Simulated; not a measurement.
# λ, α²F and ρ(T) of Ni (Fm-3m), part 2 of 4

Wanted: the electron–phonon coupling λ, α²F(ω) and the phonon-limited resistivity of Ni (Fm-3m), on meshes from cheap to dear.

DFT PBE, scalar-relativistic, plane waves, PAW.

So far: Set-up; Relaxation. The relaxed cell has a = 3.518 Å (conventional setting).

## 2. Relaxation (continued)

Electrostatic potential energy in the ac plane of the conventional cell at fractional y = 0.000, with atoms of Ni within 0.2 Å of it. With pseudopotentials it is smooth inside the atoms' cores, unlike the true potential.

Values in eV, 14 rows by 14 columns, each cell a mean:
```
-54 -47 -25   1  16  20  21  21  21  19  12  -8 -35 -50
-39 -31 -11   8  17  19  20  20  20  19  15   2 -20 -35
-11  -5   7  15  17  17  16  15  16  17  17  13   2  -8
 11  13  16  17  15   8   1  -2   3  11  16  17  15  12
 19  19  18  16   7 -11 -25 -29 -21  -4  11  17  19  19
 21  20  19  13  -5 -31 -47 -50 -43 -21   3  16  20  21
 21  21  19  11 -11 -39 -54 -56 -50 -29  -2  15  20  21
 21  21  19  12  -8 -35 -50 -54 -47 -25   1  16  20  21
 20  20  19  15   2 -20 -35 -39 -31 -11   8  17  19  20
 15  16  17  17  13   2  -8 -11  -5   7  15  17  17  16
 -2   3  11  16  17  15  12  11  13  16  17  15   8   1
-29 -21  -4  11  17  19  19  19  19  18  16   7 -11 -25
-50 -43 -21   3  16  20  21  21  20  19  13  -5 -31 -47
-56 -50 -29  -2  15  20  21  21  21  19  11 -11 -39 -54
```
Columns run along a (3.5 Å; values clipped at the 3rd and 97th percentile), rows up along c (3.5 Å), edges of the conventional cell, whose origin can differ from the input's. Atoms in or near the plane, at fractional coordinates: Ni at (0.00, 0.00), Ni at (0.50, 0.50).

The largest force is now zero by symmetry and the largest stress component 0.015 GPa, small enough for phonons.

## 3. Lattice stability: q 2×2×2, k 8×8×8

Before any scattering is computed, the phonons show whether the structure is a minimum.

Input file input.yaml:

```yaml
crystal:
  lattice:
    - [0.0, 1.7590099864, 1.7590099864]
    - [1.7590099864, 0.0, 1.7590099864]
    - [1.7590099864, 1.7590099864, 0.0]
  atoms:
    - { symbol: Ni, position: [0.0, 0.0, 0.0], spin: 0.72 }
kpoints:
  mp_grid: { grid: [8, 8, 8] }
hamiltonian:
  xc: pbe
scf:
  occupations: { method: gaussian, width: 0.15 }
output:
  eigenvalues: true
  populations: true
magnetization:
  spin_polarized: true
phonons:
  method: dfpt
  qmesh: [2, 2, 2]
  temperatures: { t_max: 1000, t_step: 50 }
  qpath:
    path:
      - [[0.0, 0.0, 0.0], [0.5, 0.0, 0.5], [0.625, 0.25, 0.625]]
      - [[0.375, 0.375, 0.75], [0.0, 0.0, 0.0], [0.5, 0.5, 0.5], [0.5, 0.25, 0.75], [0.5, 0.0, 0.5]]
    npoints: 10
```

Command:

```console
$ dft run input.yaml --threads 4 --pin off --max-ram 10240MiB --backend cpu --events-out ev --progress --plain --runs-dir out
```

Numbers of over 12 decimals in the logs are rounded to 6 here.

Log:

```text
[...]
Crystal: 1 atoms, lattice volume = 10.885 Å³
Basis set: ecut = 420 eV, 181 PW (Γ), exchange–correlation on 36×36×36 points (8 copies of the dense FFT grid, shifted against one another)
Bands: 14, of which v1, the nominal top of the filled ones, is band 9 counted from 1 (8 counted from 0)
Symmetry: 48 space group operations
[...]
k-points: 29 of 512
[...]
Starting moments: Σ|m| = 0.72 μB on 1 of 1 site
[...]
SCF 1 converged in 10 iterations: F = -5839.731956 eV  dr2 = 7.22e-10
[...]
a single point of the input's cell can leave the moments in the input for a lower state (scf.lower_state_search): this run first made a single point of its cell. This run's own SCFs start from the density of the state that the single point found, with the moments in the input. The single point stayed on the moments in the input.
[...]
Stability of the state it starts from, as read at its close in the collinear treatment: not read negative (Ritz values of 1 − χ₀K, real part plus size of imaginary part, from 0.90 to 1.0, by its mixing steps under the symmetry group of the SCF that read it); its run was given moments
[...]
SCF iter   1: F=—  HF=-5839.731958 eV  |F-HF|=—  |Δ(HF+E_count)|=         —  Δρ=9.90e-7 (↑4.57e-7 ↓9.90e-7)  dr2=1.33e-10  dr2_m=7.65e-12  M=0.699 μB ∫|m|=0.786 μB  β_m=0.65  ethr=7.86e-8  ⟨swp⟩=2.9  Hψ=6141  notcnv=0
eigensolver tolerance schedule: the retry pair's looser diagonalisation over-reported the residual by 106741.51 of it (diagonalisation noise at an unbounded share of the residual, at the tolerance the schedule requests for it); recorded, not acted on — ethr = c·dr2/N_el stays at c = 1.0e-1
[...]
SCF iter   2: F=—  HF=-5839.731956 eV  |F-HF|=—  |Δ(HF+E_count)|=   1.91e-6  Δρ=1.51e-6 (↑1.51e-6 ↓1.11e-6)  dr2=3.46e-10  dr2_m=4.06e-12  M=0.699 μB ∫|m|=0.786 μB  β_m=0.30  ethr=1.00e-12  ⟨swp⟩=2.9  Hψ=1695  notcnv=0
[...]
SCF iter   6: F=-5839.731956 eV  HF=-5839.731956 eV  |F-HF|=1.82e-12  |Δ(HF+E_count)|=  9.09e-13  Δρ=9.86e-8 (↑9.86e-8 ↓5.24e-8)  dr2=3.91e-13  dr2_m=8.37e-14  M=0.699 μB ∫|m|=0.786 μB  ethr=1.00e-12  ⟨swp⟩=3.1  Hψ=2886  notcnv=0
SCF 2 converged in 6 iterations: F = -5839.731956 eV  dr2 = 3.91e-13
NSCF: frozen V_eff on 29 k-points
[...]
DFPT response loops at q = (0, 0, 0) (fractional): preconditioner auto → Kerker (q_TF=auto, 2.967 Å⁻¹) (partly filled bands, converged f_vac=0.000); β = 1.00, the filter's whole step (`scf.mixing.beta` (0.30) is not read by the response loops under this deck's `scf.mixing.preconditioner`; to damp them name `kerker` or `kerker_dos`, under which they read `scf.mixing.beta`, and type it under 1.00, their step now; both keys bind the ground state too); Broyden in place of MSR1
[...]
SCF converged after 6 iterations
Magnetization: 0.6992 μB (9.3496 up, 8.6504 down)
Absolute magnetization: 0.7873 μB (∫|ρ↑−ρ↓|, with the PAW one-centre terms)
[...]
Per-site moments (μB) at R_I (Å): [(0.737218, 1.026142)]
Free energy (F): -5839.731956 eV
[...]
Internal energy: -5839.711590 eV  (E = F + TS)
E sigma→0 (E₀):  -5839.721773 eV
Entropy (-TS):   -0.020366 eV (-20.366 meV/atom)
Fermi energy:    18.172009 eV
[...]
--- Band table (eV; the first three rows and the last of 58) ---
  k-point 0 ↑: bands = [... 5 lower, 15.6569, 15.6569, 15.6569, 16.8435, 16.8435, 41.6564, 45.6182, 45.6182, ... 1 higher]
  k-point 1 ↑: bands = [... 5 lower, 15.5137, 15.7777, 15.7777, 16.8011, 16.8011, 38.7798, 42.7116, 44.4991, ... 1 higher]
  k-point 2 ↑: bands = [... 5 lower, 15.3341, 15.8870, 15.8870, 16.9093, 16.9093, 32.4707, 41.7644, 43.3786, ... 1 higher]
  k-point 28 ↓: bands = [... 5 lower, 15.6854, 15.6854, 17.4147, 18.5878, 26.0201, 26.0201, 28.2451, 29.3013, ... 1 higher]
--- Phonons (Γ-DFPT): 1 representative perturbation + reference (Σ response iterations 3) ---
  ASR residual: 6.062e-5 → 0.000e0 eV/Å²; symmetrization residual: 2.728e-12 eV/Å²
  ASR residual per site (eV/Å²): 6.06e-5
  Γ frequencies (cm⁻¹): 0.00 0.00 0.00
--- Phonons (arbitrary-q DFPT): 3 irreducible q on the 2×2×2 mesh ---
  q = [0.0000, 0.0000, 0.0000] (star 1, of the zone-centre solve; hermiticity 2.87e-9, symmetrization 4.50e-8): -0.00 -0.00 0.00
  q = [0.0000, 0.0000, -0.5000] (star 4, 1 solved perturbation on 150 of 512 k-point pairs; hermiticity 3.01e-13, symmetrization 3.47e-13): 145.43 145.43 289.24
  q = [0.0000, -0.5000, -0.5000] (star 3, 2 solved perturbations in 154 linear systems a pass and spin channel, the states on 95 of 512 k-point pairs; hermiticity 7.44e-14, symmetrization 2.69e-13): 212.80 212.80 279.75
  sum rule: each row above includes the acoustic sum rule's correction from the zone centre's row sums; it moved no ω² by more than (0.53 cm⁻¹)²
  mesh force constants: q→R imaginary residual 0.00e0; ASR residual 6.062e-5 → 0.000e0 eV/Å²; symmetrization residual 1.066e-14 eV/Å²
  interpolated dispersion: 62 rows × 3 modes
  density of states and harmonic sums: on the 30×30×30 q-mesh, interpolated from the force constants of a 2×2×2 supercell (no non-analytic term)
  largest difference from the sums on the solved wave vectors: F 5.72e-2 eV, S 8.95e-5 and C_V 3.23e-5 eV/K
  zero-point energy: 0.036863 eV/cell   skipped modes (ω ≤ 0): 3   left out of the sums: 3.70e-5 of the cell's modes: C_V's classical limit lies that fraction below 3 k_B per atom; for a crystal, a wire or a layer, F and S can be off by more, and a phonons.interpolated_qmesh denser along its periods is the remedy for the sampling
--- Löwdin populations: 1 site ---
  site symbol       q [e]    m [muB]
     0     Ni     17.7744     0.7309
  spilling = 0.012532 (of n_electrons = 18.000000)
```

Wall time 3.9 s (4 threads of Intel Xeon Platinum 8488C (Sapphire Rapids), shared host); peak memory 0.52 GiB; 12 s of CPU time.

Reading the cycles: dr2 is the Hartree energy of the density residual (eV), the measure of convergence; HF is the Harris–Foulkes estimate of the energy, which meets the free energy F at convergence.

Numbers from this step:

```
magnetization                                                                  : 0.6992 μB
absolute magnetization                                                         : 0.7873 μB
site moments                                                                   : 0.7372 μB
zero point energy                                                              : 0.03686 eV/cell
share of imaginary modes in the plain interpolation between solved wavevectors : 0
highest frequency, solved or plainly interpolated                              : 289.2 cm⁻¹
Debye temperature (second moment)                                              : 381 K
```

Solved on the 2×2×2 mesh alone; all other wavevectors are interpolated. Phonon branches along the path, in cm⁻¹:

| point | branch 1 | branch 2 | branch 3 |
| --- | --- | --- | --- |
| Γ | 0 | 0 | 0 |
| halfway | 150 | 150 | 198 |
| X | 213 | 213 | 280 |
| halfway | 208 | 222 | 275 |
| U | 195 | 242 | 261 |
| jump to K | 195 | 242 | 261 |
| halfway | 113 | 163 | 220 |
| Γ | 0 | 0 | 0 |
| halfway | 103 | 103 | 204 |
| L | 145 | 145 | 289 |
| halfway | 174 | 204 | 275 |
| W | 213 | 248 | 248 |
| halfway | 213 | 224 | 271 |
| X | 213 | 213 | 280 |

The phonon branches as a text plot (rows in cm⁻¹):

```
    283 |            **                         ******         **
    271 |         ***  **                      *      **     **
    259 |                ** ***               *         *  **
    247 |        *        **   *                         ***
    235 |               **  *                *          *   *
    223 |       *      *        *                      *     **
    211 |           ****     **                          ********
    199 |      *  **    ***                 *         * *
    187 |        *         *   * *                   * *
    175 |       *                          *        * *
    163 |    **             *   *                  * *
    151 |      *             **   **             ****
    139 |                      * *             **
    127 |   ***                           *   *
    114 |                       *            *
    102 |                         ***       *
     90 |  **                    *       * *
     78 |
     66 |  *                      ***     *
     54 |                            *
     42 | *                         *   **
     30 | *                          *
     18 |                            *  *
      6 |*                            **
         Γ           X  U|K            Γ         L        W     X
```

Lowest modes at the softest wavevector of the mesh. Modes at q = (0.000, 0.000, 0.500):

| mode | frequency (cm⁻¹) |
| --- | --- |
| 1 | 145.4 |
| 2 | 145.4 |
| 3 | 289.2 |

Displacements in mode 2 (145.4 cm⁻¹), the largest set to 1, in the home cell:
```
Ni1 0.00 1.00 1.00
```

Displacements in mode 3 (289.2 cm⁻¹), the largest set to 1, in the home cell:
```
Ni1 -1.00 -1.00  1.00
```

Among the solved wavevectors the lowest mode, translations apart, is 145 cm⁻¹, so these are real on this k mesh.

## 4. Electron–phonon run: q 2×2×2, k 8×8×8, scattering 12×12×12

The cheapest meshes give a first estimate and the cost of a run.

Changes to input.yaml since step 3:

```diff
@@ -27 +27,5 @@
     npoints: 10
+  electrical_resistivity:
+    mesh: [12, 12, 12]
+    temperatures: [20.0, 50.0, 80.0, 100.0, 150.0, 200.0, 273.0, 300.0, 400.0, 500.0, 600.0, 800.0]
+  electron_occupations: "off"
```

Log:

```text
[...]
Crystal: 1 atoms, lattice volume = 10.885 Å³
Basis set: ecut = 420 eV, 181 PW (Γ), exchange–correlation on 36×36×36 points (8 copies of the dense FFT grid, shifted against one another)
Bands: 14, of which v1, the nominal top of the filled ones, is band 9 counted from 1 (8 counted from 0)
Symmetry: 48 space group operations
[...]
k-points: 29 of 512
[...]
Starting moments: Σ|m| = 0.72 μB on 1 of 1 site
[...]
SCF 1 converged in 10 iterations: F = -5839.731956 eV  dr2 = 7.22e-10
[...]
SCF iter   6: F=-5839.731956 eV  HF=-5839.731956 eV  |F-HF|=1.82e-12  |Δ(HF+E_count)|=  9.09e-13  Δρ=9.86e-8 (↑9.86e-8 ↓5.24e-8)  dr2=3.91e-13  dr2_m=8.37e-14  M=0.699 μB ∫|m|=0.786 μB  ethr=1.00e-12  ⟨swp⟩=3.1  Hψ=2886  notcnv=0
SCF 2 converged in 6 iterations: F = -5839.731956 eV  dr2 = 3.91e-13
[...]
SCF iter   6: F=-5839.731956 eV  HF=-5839.731956 eV  |F-HF|=1.82e-12  |Δ(HF+E_count)|=  9.09e-13  Δρ=9.82e-8 (↑9.82e-8 ↓5.22e-8)  dr2=3.87e-13  dr2_m=8.37e-14  M=0.699 μB ∫|m|=0.786 μB  ethr=1.00e-12  ⟨swp⟩=1.1  Hψ=1862  notcnv=0
SCF 3 converged in 6 iterations: F = -5839.731956 eV  dr2 = 3.87e-13
[...]
SCF converged after 6 iterations
Magnetization: 0.6992 μB (9.3496 up, 8.6504 down)
Absolute magnetization: 0.7873 μB (∫|ρ↑−ρ↓|, with the PAW one-centre terms)
[...]
Per-site moments (μB) at R_I (Å): [(0.737218, 1.026142)]
Free energy (F): -5839.731956 eV
[...]
Internal energy: -5839.711590 eV  (E = F + TS)
E sigma→0 (E₀):  -5839.721773 eV
Entropy (-TS):   -0.020366 eV (-20.366 meV/atom)
Fermi energy:    18.172009 eV
[...]
--- Band table (eV; the first three rows and the last of 58) ---
  k-point 0 ↑: bands = [... 5 lower, 15.6569, 15.6569, 15.6569, 16.8435, 16.8435, 41.6564, 45.6182, 45.6182, ... 1 higher]
  k-point 1 ↑: bands = [... 5 lower, 15.5137, 15.7777, 15.7777, 16.8011, 16.8011, 38.7798, 42.7116, 44.4991, ... 1 higher]
  k-point 2 ↑: bands = [... 5 lower, 15.3341, 15.8870, 15.8870, 16.9093, 16.9093, 32.4707, 41.7644, 43.3786, ... 1 higher]
  k-point 28 ↓: bands = [... 5 lower, 15.6854, 15.6854, 17.4147, 18.5878, 26.0201, 26.0201, 28.2451, 29.3013, ... 1 higher]
[...]
ASR residual: 6.057e-5 → 0.000e0 eV/Å²; symmetrization residual: 2.728e-12 eV/Å²
  ASR residual per site (eV/Å²): 6.06e-5
  Γ frequencies (cm⁻¹): 0.00 0.00 0.00
--- Phonons (arbitrary-q DFPT): 3 irreducible q on the 2×2×2 mesh ---
[...]
interpolated dispersion: 62 rows × 3 modes
[...]
--- Electrical resistivity: potentials and phonons of a 2×2×2 supercell ---
  scattering by harmonic phonons alone, with no dipole-dipole term; scattering by other electrons, impurities, surfaces and spin disorder is left out, and so is spin–orbit coupling
  the resistivity is that of a variational response, whose dependence on the energy is improved iteratively
  at the Fermi level of each mesh (of a tensor a third of its trace):
           mesh   spin    states/(eV spin)  plasma energy (eV)         λ      λ_tr    ħω_log (meV)
       12×12×12     up              0.1729              5.2296    0.0618    0.0668          22.796
       12×12×12   down              1.4092              4.5964    0.3425    0.4185          22.612
          6×6×6     up              0.1317              5.1288    0.0618    0.0819          21.629
          6×6×6   down              1.2510              4.8527    0.3721    0.4758          23.988
          3×3×3     up              0.2014              4.1337    0.1267    0.2901          21.847
          3×3×3   down              3.2733              6.6492    1.0977    1.8962          24.402
  resistivity on the deck's mesh, µΩ·cm:
     T (K)       trace/3  mesh converged            xx            yy            zz    lowest order   relaxation time
     20.00     3.2433e-4             yes     3.2433e-4     3.2433e-4     3.2433e-4       1.1643e-3         8.7532e-4
     50.00     3.8074e-2              no     3.8074e-2     3.8074e-2     3.8074e-2       7.0960e-2         4.6286e-2
     80.00     2.0154e-1              no     2.0154e-1     2.0154e-1     2.0154e-1       2.9078e-1         2.2099e-1
    100.00     3.6491e-1              no     3.6491e-1     3.6491e-1     3.6491e-1       4.8076e-1         3.9299e-1
    150.00     8.2506e-1              no     8.2506e-1     8.2507e-1     8.2506e-1       9.8694e-1         8.8179e-1
    200.00      1.2784e0              no      1.2784e0      1.2784e0      1.2784e0        1.4856e0          1.3671e0
    273.00      1.9068e0              no      1.9068e0      1.9068e0      1.9068e0        2.1882e0          2.0414e0
    300.00      2.1321e0              no      2.1321e0      2.1321e0      2.1321e0        2.4425e0          2.2834e0
    400.00      2.9479e0              no      2.9479e0      2.9479e0      2.9479e0        3.3691e0          3.1592e0
    500.00      3.7462e0              no      3.7462e0      3.7462e0      3.7462e0        4.2820e0          4.0163e0
    600.00      4.5354e0              no      4.5354e0      4.5354e0      4.5354e0        5.1897e0          4.8631e0
    800.00      6.0994e0              no      6.0994e0      6.0994e0      6.0994e0        7.0103e0          6.5386e0
  mean free path at 20 K (of a tensor a third of its trace): 444360 nm by what each carries, 141953 by the Fermi surface alone
  Hall coefficient in a weak field at 20 K (a third of the trace): -1.305e-10 m³/C (as a tensor it moves by 10.4 % between the two finest meshes); by each state's relaxation time: (none: it, or that of a finer mesh, parts from a neighbouring mesh's by over half of the finer one's); by a constant relaxation time: -8.033e-11 m³/C
[...]
the resistivity times a path that all electrons share, by the Fermi surface of the deck's mesh alone (a third of the trace): 4.604e-16 Ω·m²
  not converged in the mesh (λ; λ_tr; the resistivity at 50 K by 24.12 %; the resistivity at 80 K by 28.69 %; the resistivity at 100 K by 29.54 %; the resistivity at 150 K by 28.83 %; the resistivity at 200 K by 27.88 %; the resistivity at 273 K by 27.19 %; the resistivity at 300 K by 27.06 %; the resistivity at 400 K by 26.88 %; the resistivity at 500 K by 26.93 %; the resistivity at 600 K by 27.12 %; the resistivit [...]
  vibrations of 8 cells: unjudged by the run; compare a larger repeat
  the changes of the potential over all sites missed a rigid shift's by 0.00 % (the site terms' by 0.02 %)
  between the force constants' wavevectors the phonons are obtained by Fourier interpolation alone: phonons.electron_occupations is off
--- Löwdin populations: 1 site ---
  site symbol       q [e]    m [muB]
     0     Ni     17.7744     0.7309
  spilling = 0.012532 (of n_electrons = 18.000000)
```

The job ended after 28 s (4 threads; peak memory 0.75 GiB).

Numbers from this step:

- resistivity at 300 K: 2.132 μΩ cm
- resistivity times mean free path: 4.604, 4.604, 4.604 × 10⁻¹⁶ Ω m² (xx, yy, zz)
- coupling λ by branch: 0.115, 0.115, 0.0821 (branches by rank of frequency)
- coupling constant λ, spin up: 0.06179
- coupling constant λ, spin down: 0.3425
- log mean phonon energy ħω_log, spin up: 22.8 meV
- log mean phonon energy ħω_log, spin down: 22.61 meV
- density of states at the Fermi level, spin up: 0.1729 states/eV a spin and cell
- density of states at the Fermi level, spin down: 1.409 states/eV a spin and cell
- transport coupling constant λ_tr, spin up: 0.06683, 0.06683, 0.06683 (xx, yy, zz)
- transport coupling constant λ_tr, spin down: 0.4185, 0.4185, 0.4185 (xx, yy, zz)
- Drude plasma energy, spin up: 5.23, 5.23, 5.23 eV (xx, yy, zz)
- Drude plasma energy, spin down: 4.596, 4.596, 4.596 eV (xx, yy, zz)

Phonon-limited, linearised Boltzmann equation on a 12x12x12 mesh. The resistivity, along x by temperature:

| temperature (K) | resistivity, along x (μΩ cm) |
| --- | --- |
| 20 | 3.2e-4 |
| 50 | 0.0381 |
| 80 | 0.202 |
| 100 | 0.365 |
| 150 | 0.825 |
| 200 | 1.28 |
| 273 | 1.91 |
| 300 | 2.13 |
| 400 | 2.95 |
| 500 | 3.75 |
| 600 | 4.54 |
| 800 | 6.10 |

By its own test the run is not converged in the mesh. λ = 0.312 and 2.13 μΩ cm at 300 K. The run's own test puts 27 % between its two finest meshes on the component of the resistivity at 300 K that moves most, so it is not converged. By the run's own test λ of one spin channel moves by 9 % between its two finest scattering meshes.

(Part 2 of 4 ends here.)

[Logs are printed without paths, hosts, clocks, repeated set-up lines and the standing remarks that a program may print on its own settings, such as how far it seeks lower states.]

[Hosts, paths, dates, database ids (printed as entryN), source tags and the programs' standing remarks are cut or masked in the printed files.]
